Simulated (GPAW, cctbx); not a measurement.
# black P: what bonding does to one electron reflection, worked out

black P, Cmce (no. 64), a = 3.3281 Å, b = 11.2234 Å, c = 4.5205 Å, α = 90.00°, β = 90.00°, γ = 90.00°.

| atom | mult. | x | y | z |
| --- | --- | --- | --- | --- |
| P1 | 8 | 1/2 | 0.5949 | 0.0849 |

The start was typed in with rough parameters and relaxed.

A DFT run (GPAW, PBE, 450 eV, 6×4×6 k-points (along the axes of the calculation cell), Fermi–Dirac width 0.05 eV) gives the static X-ray structure factor of 022 as 13.300 e for the conventional cell; superposed free atoms give 13.636 e. **Problem.** Find the Fourier component V of the crystal potential and the two-beam extinction distance at 200 kV in both cases, then the holographic phase shift per nanometre.

### 1. Geometry

The cell volume is Ω = 168.85 Å³ and d(022) = 2.0966 Å, so g = 1/d = 0.4770 Å⁻¹.

### 2. The nuclei

Electrons feel nuclei as well as electrons, so the nuclear charges are summed with the same phases.

Phase sums Σ exp(2πi h·x), turned so that the total is real and positive: P +1.427. Then F_Z = 15 × (+1.427) = 21.41 e. The electron term has the same sign for this reflection.

### 3. Mott–Bethe

Poisson's equation, term by term, gives V = (e/4πε₀)(F_Z − F)/(πΩg²), with e/4πε₀ = 14.3996 V Å.

The prefactor is 14.3996 × 2.0966²/(π × 168.85) = 0.11932 V per electron. Free atoms: (21.41 − 13.636) × 0.11932 = 0.927 V. Crystal: (21.41 − 13.300) × 0.11932 = 0.967 V. F changes by -2.46 % and V by +4.3 %: the same 0.34 e is measured against F_Z − F = 7.8 e in place of F = 13.6 e.

### 4. Extinction distance

In the two-beam case ξ = 1/(λU) with U = 2γm₀eV/h², that is ξ = 150.41 V Å²/(γλV).

At 200 kV, λ = 0.02508 Å and γ = 1.3914. Free atoms: ξ = 4648 Å. Crystal: ξ = 4456 Å. The thickness fringes go as sin²(πt/ξ), so the two patterns slip by a quarter of a period when t|1/ξ₁ − 1/ξ₀| = 1/4, at t ≈ 2688 nm, thicker than usual samples. Thermal motion, absorption and many-beam coupling, left out here, change a real pattern.

### 5. Phase shift

A slab run (normal [010], unrelaxed) gives a mean inner potential of 11.80 V; free atoms give 12.47 V. The phase shift is φ = C_E V₀ t, with C_E = (2π/λE)(E + m₀c²)/(E + 2m₀c²).

C_E = 7.288 × 10⁻³ rad/(V nm). The shift is 0.0860 rad/nm in the crystal and 0.0909 rad/nm for free atoms. A sample 50 nm thick gives φ = 4.30 rad; read with the free-atom value it would seem 47.3 nm thick.

### 6. Answer

V(022) is 0.97 V against 0.93 V, and ξ is 4456 against 4648 Å. The phase shift is 0.086 rad/nm, and free atoms would misjudge a thickness by -5 %. Limits: static atoms, two beams.

Wall times in the study that this comes from, which may hold more runs than are used here (P), on shared hosts:

| program | run | level | atoms | k-mesh | cutoff | hardware | wall time |
| --- | --- | --- | --- | --- | --- | --- | --- |
| GPAW | relaxation | PBE | 4 | 6×4×6 | 570 eV | 8 MPI ranks of Arm Neoverse V2 | 56 s |
| GPAW | SCF and density | PBE | 4 | 6×4×6 | 450 eV | 8 MPI ranks of Arm Neoverse V2 | 7.3 s |
| cctbx | structure factors | – | – | – | – | 1 thread of Arm Neoverse V2 | 0.25 s |
| GPAW | slab of the crystal | PBE | – | 5×4×1 | 450 eV | 8 MPI ranks of Arm Neoverse V2 | 9.4 s |

Each time is that of one step. Some steps read the files of earlier runs, which need not all be listed here.
